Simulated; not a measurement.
# Calculated records

```xyz
3
Lattice="3.422 0.000 0.000 -1.711 2.964 0.000 0.000 0.000 21.348" Properties=species:S:1:pos:R:3 subject="2H-VSeTe monolayer in a perpendicular field" method="plane-wave DFT, PBE-D3(BJ), built-in PAW (set soft_1); PAW set soft_1 (and 1 further level or step)" program="unnamed code" settings_of_one_run="cutoff 420 eV, 18×18×1 k-mesh, smearing width 0.02585 eV, collinear spin, 1 layers, stack 2H-VSeTe monolayer, PAW set soft 1, starting moments -0.05 0.85 -0.02 μB" cost="4 runs, 4.1 min in all on 2 threads of Arm Neoverse V2, shared host (the runs of this entry)" notes="The run is spin-polarised, with a total moment of 0.99 μB a cell (absolute 1.27). The program’s warnings: xc potential rough in thin density. Semilocal functionals give gaps that are too small, and excitons are not included. Spin-orbit coupling is left out, which matters for the bands of elements this heavy." gap_without_field="0.108 eV" ionisation_energy_upper_face="5.35 eV" electron_affinity_upper_face="5.24 eV" step_between_the_vacuum_levels="0.507 eV" equivalent_conductor_thickness_atoms_held="5.87 Å"
Te    0.000    1.976    9.000
V     0.000    0.000   10.845
Se    0.000    1.976   12.348
```

[Logs are printed without paths, hosts, clocks, repeated set-up lines and the standing remarks that a program may print on its own settings, such as how far it seeks lower states.]

[Hosts, paths, dates, database ids (printed as entryN), source tags and the programs' standing remarks are cut or masked in the printed files.]

[Maps of the electrostatic potential energy from the program leave out the sawtooth potential of an applied field or a dipole correction, so their vacuum need not be flat; planar profiles and work functions include it.]
